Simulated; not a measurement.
# Scatterers in a linear Pt chain, part 4 of 5

Which defect blocks the current most, and in which spin?

DFT PBE, plane waves, PAW; relaxation of a chain's period (the session's first sound run).

So far, conductance of the junction (G₀): step 4 (transmission, 13 atoms, defect one atom moved sideways, not …) 2.93; step 7 (linear Pt chain, one Pt replaced by Cs, defect one Pt replaced …) 0.289.

## Step 9: Relaxing the junction, 14 atoms, defect Cl placed at the side, bridge site

This step: DFT PBE, plane waves, PAW; relaxation of a junction in a chain, ends held.

System of this step: linear Pt chain, Cl placed at the side, bridge site. The cell holds 14 atoms: 13 Pt and 1 Cl. Its edges and angles: a = 7.500 Å, b = 7.500 Å, c = 30.570 Å, α = 90.0°, β = 90.0°, γ = 90.0°. Regions: held atoms, 7 atoms (7 Pt); free atoms, 7 atoms (6 Pt and 1 Cl). Vacuum lies along a and b. The structure's axis is c.

7 atoms at the defect are free to relax, while 7 stay where the perfect chain has them, so that the ends still repeat as a lead.

input.yaml

```yaml
crystal:
  lattice:
    - [7.5, 0.0, 0.0]
    - [0.0, 7.5, 0.0]
    - [0.0, 0.0, 30.569710387]
  atoms:
    - { symbol: Pt, position: [0.5, 0.5, 0.0] }
    - { symbol: Pt, position: [0.5, 0.5, 0.076923077] }
    - { symbol: Pt, position: [0.5, 0.5, 0.153846154] }
    - { symbol: Pt, position: [0.5, 0.5, 0.230769231] }
    - { symbol: Pt, position: [0.5, 0.5, 0.307692308] }
    - { symbol: Pt, position: [0.5, 0.5, 0.384615385] }
    - { symbol: Pt, position: [0.5, 0.5, 0.461538462] }
    - { symbol: Pt, position: [0.5, 0.5, 0.538461538] }
    - { symbol: Pt, position: [0.5, 0.5, 0.615384615] }
    - { symbol: Pt, position: [0.5, 0.5, 0.692307692] }
    - { symbol: Pt, position: [0.5, 0.5, 0.769230769] }
    - { symbol: Pt, position: [0.5, 0.5, 0.846153846] }
    - { symbol: Pt, position: [0.5, 0.5, 0.923076923] }
    - { symbol: Cl, position: [0.5, 0.757506502, 0.502912749] }
kpoints:
  mp_grid: { grid: [1, 1, 2] }
scf:
  occupations: { method: fermi_dirac, width: 0.05 }
hamiltonian:
  xc: pbe
relax:
  constraints: [{ sites: [0, 1, 2, 3, 10, 11, 12] }]
  f_tol: 0.03
  max_steps: 40
```

Command:

```sh
$ dft run input.yaml --threads 4 --pin off --max-ram 8192MiB --backend cpu --events-out ev --progress --plain --runs-dir out
```

Numbers of over 12 decimals in the logs are rounded to 6 here.

Log:

```text
[...]
Crystal: 14 atoms, lattice volume = 1719.546 Å³
Basis set: ecut = 420 eV, 33703 PW (Γ), exchange–correlation on 108×108×432 points (8 copies of the dense FFT grid, shifted against one another)
Bands: 145, of which v1, the nominal top of the filled ones, is band 121 counted from 1 (120 counted from 0)
Symmetry: 2 space group operations
[...]
k-points: 2
[...]
SCF iter   1: F=—  HF=-163846.146562 eV  |F-HF|=—  |Δ(HF+E_count)|=         —  Δρ=6.66e-3  dr2=2.24e0  ethr=1.77e-3  ⟨swp⟩=6.0  Hψ=1056  notcnv=0  defer=10
[...]
SCF iter   7: F=-163846.122544 eV  HF=-163846.122547 eV  |F-HF|=2.41e-6  |Δ(HF+E_count)|=   1.63e-6  Δρ=1.15e-5  dr2=3.48e-6  ethr=9.34e-9  ⟨swp⟩=4.0  Hψ=893  notcnv=0
SCF 1 converged in 7 iterations: F = -163846.122544 eV  dr2 = 3.48e-6
[...]
relax step   1: F+E_penalty+E_count = -163846.12254425 eV  Δ(F+E_penalty+E_count) = +0.000e0 eV  max|allowed force component| = 2.671e0 eV/Å  Δτ_max = 0.0000 Å  (7 SCF iters, dr2 threshold 2.25e-5 eV, accepted)
[...]
SCF iter   1: F=—  HF=-163846.528089 eV  |F-HF|=—  |Δ(HF+E_count)|=         —  Δρ=8.58e-3  dr2=1.21e0  ethr=4.34e-4  ⟨swp⟩=1.0  Hψ=1034  notcnv=0  defer=16
eigensolver tolerance schedule calibrated: the retry pair's looser diagonalisation under-reported the residual by θ = 0.14 (0.16/decade); ethr = c·dr2/N_el runs at the constant in force after the calibration composes with the one it found (an armed cap, an earlier calibration), c = 3.9e-2
[...]
SCF iter   2: F=—  HF=-163846.432485 eV  |F-HF|=—  |Δ(HF+E_count)|=   9.56e-2  Δρ=2.71e-3  dr2=1.40e-1  ethr=1.98e-4  ⟨swp⟩=3.0  Hψ=546  notcnv=0  defer=16
[...]
SCF iter   6: F=-163846.403065 eV  HF=-163846.403066 eV  |F-HF|=3.29e-7  |Δ(HF+E_count)|=   6.65e-6  Δρ=2.03e-5  dr2=8.71e-6  ethr=1.63e-8  ⟨swp⟩=2.0  Hψ=1006  notcnv=0
SCF 2 converged in 6 iterations: F = -163846.403065 eV  dr2 = 8.71e-6
relax step   2: F+E_penalty+E_count = -163846.40306549 eV  Δ(F+E_penalty+E_count) = -2.805e-1 eV  max|allowed force component| = 3.093e-1 eV/Å  Δτ_max = 0.1923 Å  (6 SCF iters, dr2 threshold 1.00e-4 eV, accepted)
[...]
SCF iter   7: F=-163846.465747 eV  HF=-163846.465747 eV  |F-HF|=1.58e-7  |Δ(HF+E_count)|=   5.58e-7  Δρ=5.71e-6  dr2=5.86e-7  ethr=2.48e-9  ⟨swp⟩=4.0  Hψ=915  notcnv=0
SCF 3 converged in 7 iterations: F = -163846.465747 eV  dr2 = 5.86e-7
relax step   3: F+E_penalty+E_count = -163846.46574679 eV  Δ(F+E_penalty+E_count) = -6.268e-2 eV  max|allowed force component| = 1.928e-1 eV/Å  Δτ_max = 0.1943 Å  (7 SCF iters, dr2 threshold 5.98e-6 eV, accepted)
[... from here on, the SCF cycles and remarks between the steps are left out ...]
relax step   4: F+E_penalty+E_count = -163846.53747726 eV  Δ(F+E_penalty+E_count) = -7.173e-2 eV  max|allowed force component| = 1.987e-1 eV/Å  Δτ_max = 0.1922 Å  (8 SCF iters, dr2 threshold 2.32e-6 eV, accepted)
relax step   5: F+E_penalty+E_count = -163846.61363754 eV  Δ(F+E_penalty+E_count) = -7.616e-2 eV  max|allowed force component| = 3.783e-1 eV/Å  Δτ_max = 0.1946 Å  (6 SCF iters, dr2 threshold 1.53e-5 eV, accepted)
relax step   6: F+E_penalty+E_count = -163846.65368960 eV  Δ(F+E_penalty+E_count) = -4.005e-2 eV  max|allowed force component| = 2.898e-1 eV/Å  Δτ_max = 0.1945 Å  (6 SCF iters, dr2 threshold 1.00e-4 eV, accepted)
relax step   7: F+E_penalty+E_count = -163846.70271629 eV  Δ(F+E_penalty+E_count) = -4.903e-2 eV  max|allowed force component| = 3.372e-1 eV/Å  Δτ_max = 0.1974 Å  (7 SCF iters, dr2 threshold 4.93e-5 eV, accepted)
relax step   8: F+E_penalty+E_count = -163846.74249851 eV  Δ(F+E_penalty+E_count) = -3.978e-2 eV  max|allowed force component| = 4.257e-1 eV/Å  Δτ_max = 0.1877 Å  (7 SCF iters, dr2 threshold 6.67e-5 eV, accepted)
relax step   9: F+E_penalty+E_count = -163846.84722920 eV  Δ(F+E_penalty+E_count) = -1.047e-1 eV  max|allowed force component| = 3.901e-1 eV/Å  Δτ_max = 0.1951 Å  (6 SCF iters, dr2 threshold 1.00e-4 eV, accepted)
relax step  10: F+E_penalty+E_count = -163846.92982831 eV  Δ(F+E_penalty+E_count) = -8.260e-2 eV  max|allowed force component| = 5.049e-1 eV/Å  Δτ_max = 0.1952 Å  (7 SCF iters, dr2 threshold 1.00e-4 eV, accepted)
relax step  11: F+E_penalty+E_count = -163846.97916347 eV  Δ(F+E_penalty+E_count) = -4.934e-2 eV  max|allowed force component| = 3.929e-1 eV/Å  Δτ_max = 0.1920 Å  (7 SCF iters, dr2 threshold 1.00e-4 eV, accepted)
relax step  12: F+E_penalty+E_count = -163847.02259120 eV  Δ(F+E_penalty+E_count) = -4.343e-2 eV  max|allowed force component| = 3.450e-1 eV/Å  Δτ_max = 0.1950 Å  (8 SCF iters, dr2 threshold 9.35e-5 eV, accepted)
relax step  13: F+E_penalty+E_count = -163847.04629017 eV  Δ(F+E_penalty+E_count) = -2.370e-2 eV  max|allowed force component| = 1.998e-1 eV/Å  Δτ_max = 0.0997 Å  (8 SCF iters, dr2 threshold 7.21e-5 eV, accepted)
relax step  14: F+E_penalty+E_count = -163847.08911108 eV  Δ(F+E_penalty+E_count) = -4.282e-2 eV  max|allowed force component| = 2.620e-1 eV/Å  Δτ_max = 0.1910 Å  (10 SCF iters, dr2 threshold 1.34e-5 eV, accepted)
relax step  15: F+E_penalty+E_count = -163847.14230365 eV  Δ(F+E_penalty+E_count) = -5.319e-2 eV  max|allowed force component| = 2.996e-1 eV/Å  Δτ_max = 0.1956 Å  (10 SCF iters, dr2 threshold 2.30e-5 eV, accepted)
relax step  16: F+E_penalty+E_count = -163847.19783040 eV  Δ(F+E_penalty+E_count) = -5.553e-2 eV  max|allowed force component| = 3.483e-1 eV/Å  Δτ_max = 0.1950 Å  (9 SCF iters, dr2 threshold 8.98e-5 eV, accepted)
relax step  17: F+E_penalty+E_count = -163847.23348920 eV  Δ(F+E_penalty+E_count) = -3.566e-2 eV  max|allowed force component| = 2.765e-1 eV/Å  Δτ_max = 0.2000 Å  (7 SCF iters, dr2 threshold 1.00e-4 eV, accepted)
relax step  18: F+E_penalty+E_count = -163847.25362921 eV  Δ(F+E_penalty+E_count) = -2.014e-2 eV  max|allowed force component| = 3.559e-1 eV/Å  Δτ_max = 0.1947 Å  (8 SCF iters, dr2 threshold 4.82e-5 eV, accepted)
relax step  19: F+E_penalty+E_count = -163847.26502200 eV  Δ(F+E_penalty+E_count) = -1.139e-2 eV  max|allowed force component| = 2.498e-1 eV/Å  Δτ_max = 0.0705 Å  (8 SCF iters, dr2 threshold 7.98e-5 eV, accepted)
relax step  20: F+E_penalty+E_count = -163847.25313785 eV  Δ(F+E_penalty+E_count) = +1.188e-2 eV  max|allowed force component| = 2.374e-1 eV/Å  Δτ_max = 0.2000 Å  (9 SCF iters, dr2 threshold 3.08e-5 eV, rejected (line search))
relax step  21: F+E_penalty+E_count = -163847.27740370 eV  Δ(F+E_penalty+E_count) = -1.238e-2 eV  max|allowed force component| = 6.491e-2 eV/Å  Δτ_max = 0.0973 Å  (12 SCF iters, accepted)
relax step  22: F+E_penalty+E_count = -163847.28251813 eV  Δ(F+E_penalty+E_count) = -5.114e-3 eV  max|allowed force component| = 5.978e-2 eV/Å  Δτ_max = 0.0975 Å  (12 SCF iters, accepted)
relax step  23: F+E_penalty+E_count = -163847.28796854 eV  Δ(F+E_penalty+E_count) = -5.450e-3 eV  max|allowed force component| = 4.412e-2 eV/Å  Δτ_max = 0.1431 Å  (13 SCF iters, accepted)
relax step  24: F+E_penalty+E_count = -163847.29252734 eV  Δ(F+E_penalty+E_count) = -4.559e-3 eV  max|allowed force component| = 5.560e-2 eV/Å  Δτ_max = 0.1951 Å  (12 SCF iters, dr2 threshold 1.06e-6 eV, accepted)
relax step  25: F+E_penalty+E_count = -163847.29401217 eV  Δ(F+E_penalty+E_count) = -1.485e-3 eV  max|allowed force component| = 5.525e-2 eV/Å  Δτ_max = 0.1159 Å  (11 SCF iters, dr2 threshold 1.68e-6 eV, accepted)
relax step  26: F+E_penalty+E_count = -163847.29517345 eV  Δ(F+E_penalty+E_count) = -1.161e-3 eV  max|allowed force component| = 3.965e-2 eV/Å  Δτ_max = 0.0745 Å  (9 SCF iters, dr2 threshold 3.01e-6 eV, accepted)
relax step  27: F+E_penalty+E_count = -163847.29436565 eV  Δ(F+E_penalty+E_count) = +8.078e-4 eV  max|allowed force component| = 6.140e-2 eV/Å  Δτ_max = 0.1079 Å  (12 SCF iters, rejected (line search))
SCF iter   1: F=—  HF=-163847.306623 eV  |F-HF|=—  |Δ(HF+E_count)|=         —  Δρ=2.36e-3  dr2=6.22e-2  ethr=3.34e-4  ⟨swp⟩=3.0  Hψ=545  notcnv=0  defer=14
[...]
SCF iter  12: F=-163847.295696 eV  HF=-163847.295696 eV  |F-HF|=1.37e-8  |Δ(HF+E_count)|=   3.56e-8  Δρ=8.72e-7  dr2=2.22e-8  ethr=4.15e-11  ⟨swp⟩=4.0  Hψ=685  notcnv=0
SCF 28 converged in 12 iterations: F = -163847.295696 eV  dr2 = 2.22e-8
relax step  28: F+E_penalty+E_count = -163847.29569631 eV  Δ(F+E_penalty+E_count) = -5.229e-4 eV  max|allowed force component| = 2.311e-2 eV/Å  Δτ_max = 0.0528 Å  (12 SCF iters, accepted)
SCF converged after 12 iterations
Free energy (F): -163847.295696 eV
[...]
Internal energy: -163847.073482 eV  (E = F + TS)
E sigma→0 (E₀):  -163847.184589 eV
Entropy (-TS):   -0.222214 eV (-15.872 meV/atom)
Fermi energy:    -2.557750 eV
[...]
--- Forces (eV/Å), atoms counted from 1 ---
  atom   1  Pt     0.00000000     0.14487055     0.05115022
  atom   2  Pt     0.00000000    -0.22678112     0.03952149
  atom   3  Pt     0.00000000    -0.02096826    -0.12813318
  atom   4  Pt     0.00000000     0.15350100     0.25170659
  atom   5  Pt     0.00000000     0.00832297    -0.01446444
  atom   6  Pt     0.00000000    -0.01488118    -0.00452196
  atom   7  Pt     0.00000000     0.00810241     0.00443351
  atom   8  Pt     0.00000000     0.00361983     0.01681136
  atom   9  Pt     0.00000000    -0.01241904    -0.02310940
  atom  10  Pt     0.00000000     0.00247324     0.00201099
  atom  11  Pt     0.00000000    -0.00303261    -0.43488730
  atom  12  Pt     0.00000000     0.12878486     0.20414322
  atom  13  Pt     0.00000000    -0.17105060     0.03396995
  atom  14  Cl     0.00000000    -0.00052711     0.00133556
  max |Σ_I F_I| component: 3.34e-5 eV/Å
--- Relaxed structure (28 steps of the walk, 26 accepted, 0 SCFs on fresh bases) ---
  F+E_penalty+E_count = -163847.29569631 eV   max|allowed force component| = 2.311e-2 eV/Å
  atoms:
    - { symbol: Pt, position: [0.5, 0.5, 0.0] }
    - { symbol: Pt, position: [0.5, 0.5, 0.076923077] }
    - { symbol: Pt, position: [0.5, 0.5, 0.153846154] }
    - { symbol: Pt, position: [0.5, 0.5, 0.230769231] }
    - { symbol: Pt, position: [0.5, 0.329675, 0.296779] }
    - { symbol: Pt, position: [0.5, 0.476312, 0.365371] }
    - { symbol: Pt, position: [0.5, 0.397623, 0.440102] }
    - { symbol: Pt, position: [0.5, 0.421012, 0.568236] }
    - { symbol: Pt, position: [0.5, 0.239668, 0.631652] }
    - { symbol: Pt, position: [0.5, 0.312242, 0.707240] }
    - { symbol: Pt, position: [0.5, 0.5, 0.769230769] }
    - { symbol: Pt, position: [0.5, 0.5, 0.846153846] }
    - { symbol: Pt, position: [0.5, 0.5, 0.923076923] }
    - { symbol: Cl, position: [0.5, 0.553164, 0.502418] }
```

Elapsed: 2.3 min, on 4 threads of Intel Xeon Platinum 8375C at 2.90GHz (Ice Lake), shared host; peak memory 2.5 GiB; 8.8 min of CPU time.

This run has no spin polarisation although its electron count is odd.

Relaxation path (22 of 28):

```tsv
step	energy less that of the first step (eV)	largest force component (eV/Å)
1	0.0000	2.6709
2	-0.2805	0.3093
4	-0.4149	0.1987
5	-0.4911	0.3783
6	-0.5311	0.2898
7	-0.5802	0.3372
9	-0.7247	0.3901
10	-0.8073	0.5049
11	-0.8566	0.3929
13	-0.9237	0.1998
14	-0.9666	0.2620
15	-1.0198	0.2996
16	-1.0753	0.3483
18	-1.1311	0.3559
19	-1.1425	0.2498
20	-1.1306	0.2374
22	-1.1600	0.0598
23	-1.1654	0.0441
24	-1.1700	0.0556
25	-1.1715	0.0553
27	-1.1718	0.0614
28	-1.1732	0.0231
```

Relaxation steps 20, 27 were tried and not accepted.

The run keeps the 2 symmetry operations that it works with, so distortions that break them were not tested.

The atoms that moved most (Å):

```tsv
atom	dx	dy	dz	length
Pt9	0.000	-1.952	0.497	2.015
Cl14	0.000	-1.533	-0.015	1.533
Pt10	0.000	-1.408	0.456	1.480
Pt5	0.000	-1.277	-0.334	1.320
Pt8	0.000	-0.592	0.910	1.086
Pt7	0.000	-0.768	-0.655	1.009
Pt6	0.000	-0.178	-0.588	0.615
```

Numbers from this step:

* energy at zero smearing: -163847.1846 eV

The largest force component on a free atom ends at 0.023 eV/Å, under the limit of 0.03. Cl ends nearest to Pt at 2.23 Å and Pt at 2.24 Å. 6 atoms of the wire itself, hydrogen apart, moved by over 0.45 Å, up to 2.01 Å.

## Step 10: Transmission between the leads, 14 atoms, defect Cl placed at the side, bridge site

This step: DFT PBE, plane waves, PAW; transmission of a junction in a chain.

The transmission is computed for this geometry in the same way.

input.yaml

```yaml
crystal:
  lattice:
    - [7.5, 0.0, 0.0]
    - [0.0, 7.5, 0.0]
    - [0.0, 0.0, 30.569710387]
  atoms:
    - { symbol: Pt, position: [0.5, 0.5, 0.0] }
    - { symbol: Pt, position: [0.5, 0.5, 0.076923077] }
    - { symbol: Pt, position: [0.5, 0.5, 0.153846154] }
    - { symbol: Pt, position: [0.5, 0.5, 0.230769231] }
    - { symbol: Pt, position: [0.5, 0.3296748417, 0.2967790948] }
    - { symbol: Pt, position: [0.5, 0.4763117503, 0.3653711835] }
    - { symbol: Pt, position: [0.5, 0.3976232806, 0.4401023813] }
    - { symbol: Pt, position: [0.5, 0.4210120468, 0.5682360427] }
    - { symbol: Pt, position: [0.5, 0.2396676482, 0.6316520065] }
    - { symbol: Pt, position: [0.5, 0.3122418352, 0.7072402036] }
    - { symbol: Pt, position: [0.5, 0.5, 0.769230769] }
    - { symbol: Pt, position: [0.5, 0.5, 0.846153846] }
    - { symbol: Pt, position: [0.5, 0.5, 0.923076923] }
    - { symbol: Cl, position: [0.5, 0.5531641259, 0.5024179922] }
kpoints:
  mp_grid: { grid: [1, 1, 4] }
scf:
  occupations: { method: fermi_dirac, width: 0.05 }
hamiltonian:
  xc: pbe
output:
  transmission:
    e_range: [-2, 2]
    de: 0.035
    kmesh: [1, 1]
    reduced_basis: true
    leads: [[12, 0]]
  dos: { projected: true, e_range: [-4, 3] }
  write_potential: true
  write_density: true
  volumetric_format: npy
```

Log:

```text
[...]
Crystal: 14 atoms, lattice volume = 1719.546 Å³
Basis set: ecut = 420 eV, 33703 PW (Γ)
Bands: 145, of which v1, the nominal top of the filled ones, is band 121 counted from 1 (120 counted from 0)
Symmetry: 2 space group operations
[...]
k-points: 3 of 4 (time reversal used)
[...]
SCF iter   1: F=—  HF=-163847.451682 eV  |F-HF|=—  |Δ(HF+E_count)|=         —  Δρ=1.11e-2  dr2=1.01e1  ethr=1.77e-3  ⟨swp⟩=6.0  Hψ=1676  notcnv=0  defer=16
[...]
SCF iter  14: F=-163847.299953 eV  HF=-163847.299953 eV  |F-HF|=1.22e-8  |Δ(HF+E_count)|=   1.27e-8  Δρ=9.27e-7  dr2=2.48e-8  ethr=4.15e-11  ⟨swp⟩=11.3  Hψ=1188  notcnv=0
SCF 1 converged in 14 iterations: F = -163847.299953 eV  dr2 = 2.48e-8
[...]
transmission: 38 of 228 steps passed
transmission: 76 of 228 steps passed
[...]
transmission: 228 of 228 steps passed
[...]
SCF converged after 14 iterations
Free energy (F): -163847.299953 eV
[...]
Internal energy: -163847.088234 eV  (E = F + TS)
E sigma→0 (E₀):  -163847.194094 eV
Entropy (-TS):   -0.211719 eV (-15.123 meV/atom)
Fermi energy:    -2.558903 eV
[...]
--- Band table (eV) ---
  k-point 0: bands = [... 117 lower, -2.7904, -2.6429, -2.5843, -2.5609, -2.5376, -2.4328, -2.3792, -2.2076, ... 20 higher]
  k-point 1: bands = [... 117 lower, -2.8039, -2.7005, -2.6764, -2.5475, -2.4755, -2.4070, -2.3631, -2.2273, ... 20 higher]
  k-point 2: bands = [... 117 lower, -2.8100, -2.7535, -2.7451, -2.5487, -2.4267, -2.4056, -2.3359, -2.2521, ... 20 higher]
--- Transmission ---
  basis      : 497 plane waves across, 38 finite elements along
  points     : 1, standing for a mesh of 1 x 1
  unconverged: the k-mesh may be too coarse, since an axis without vacuum has one point: set a kmesh with more there, and mesh_tolerance
[...]
filled         : 32.5 meV over the level at which it is neutral
    channels       : 4.000000e0 a spin
[...]
junction   : crystal 0 to crystal 0, 0.48 to 28.70 Å
    transmission   : 1.576303e0 a spin
[...]
conductance    : 1.9646e14 S/m² at 300 K (1.9412e14 on every other energy)
[...]
resistance     : 3.2752e-3 Ω µm² beyond half of each lead's own
```

The job ended after 41 s (4 threads; peak memory 2.9 GiB).

Numbers from this step:

- energy at zero smearing: -163847.1941 eV
- transmission at the energy nearest the Fermi level, one spin: 1.576
- step of the lead's Hamiltonian: 21.8 meV
- conductance of the junction: 1.426 G₀

The transmission, one spin by energy, zero at the Fermi level:

energy (eV), transmission, one spin and a bar:
```
    -2.00       1.08 ###################
    -1.90       0.88 ###############
    -1.79       0.52 #########
    -1.69       0.35 ######
    -1.58       0.42 #######
    -1.48       0.27 #####
    -1.37       0.21 ####
    -1.23       0.33 ######
    -1.12       0.88 ###############
    -1.02       1.29 ######################
    -0.92       1.56 ###########################
    -0.84       1.65 #############################
    -0.81       1.65 #############################
    -0.70       1.73 ##############################
    -0.60       1.24 #####################
    -0.49       1.11 ###################
    -0.39       1.33 #######################
    -0.35       1.60 ############################
    -0.28       1.06 ##################
    -0.25       1.32 #######################
    -0.18       0.91 ################
    -0.07       1.23 #####################
    -0.01       1.58 ###########################
     0.07       1.21 #####################
     0.17       0.59 ##########
     0.28       0.28 #####
     0.38       0.12 ##
     0.48       0.05 #
     0.59       0.02 
     0.69       0.01 
     0.80       0.01 
     0.91       0.00 
     1.01       0.00 
     1.11       0.00 
     1.22       0.00 
     1.36       0.02 
     1.47       0.07 #
     1.57       0.13 ##
     1.68       0.14 ##
     1.78       0.12 ##
     1.89       0.09 ##
     1.99       0.07 #
```

The open channels of the lead, one spin by energy, zero at the Fermi level:

```tsv
energy (eV)	open channels of the lead, one spin
-2.000	3
-1.790	4
-1.615	6
-1.405	6
-1.195	6
-0.985	6
-0.810	6
-0.600	6
-0.390	4
-0.215	4
-0.005	4
0.205	4
0.415	3
0.590	3
0.800	3
1.010	1
1.185	1
1.395	1
1.605	1
1.815	1
```

Projected DOS an atom over height of the atomic layer and energy from the Fermi level. Layers: Pt Pt Pt Pt Pt Pt Pt Cl Pt Pt Pt Pt Pt Pt (hydrogen named only where alone); broadened by a Gaussian of 0.15 eV, since few k-points sample the long cell.

Ten even steps from '_' (0.06 states/eV) to '@' (8.83 states/eV), each cell a mean:
```
____________________________
____________________________
____________________________
::......____________........
..........______............
....::::::::..__........::::
__....::::--::__----::..::..
::::::----==--__##==--::::::
++====--::----__@@::==--====
==--====::--**__**::==--==--
==--====::--**__::::==--==--
==++====----::__..----====++
==++======::..____--::====++
::::::::--..::____::..::::::
____....::..::____::....____
________......__..::....____
________..______....__..____
............______..__......
______....::______..________
______....::______::....__..
__..........______--::::....
..::..____________......::::
```
Columns: height of the atomic layer (Å) from 0 to 28.2 (not evenly spaced); rows upwards: energy from the Fermi level (eV) from -3.98 to 1.47.

The conductance is 1.43 G₀, with 4 channels a spin open in the lead. The lead's Hamiltonian steps by 21.8 meV, which the program lets pass, though it counts in the error estimate. The largest term of the program's error estimate is 14 %.

(Part 4 of 5 ends here.)

[Logs are printed without paths, hosts, clocks, repeated set-up lines and the standing remarks that a program may print on its own settings, such as how far it seeks lower states.]

[Hosts, paths, dates, database ids (printed as entryN), source tags and the programs' standing remarks are cut or masked in the printed files.]
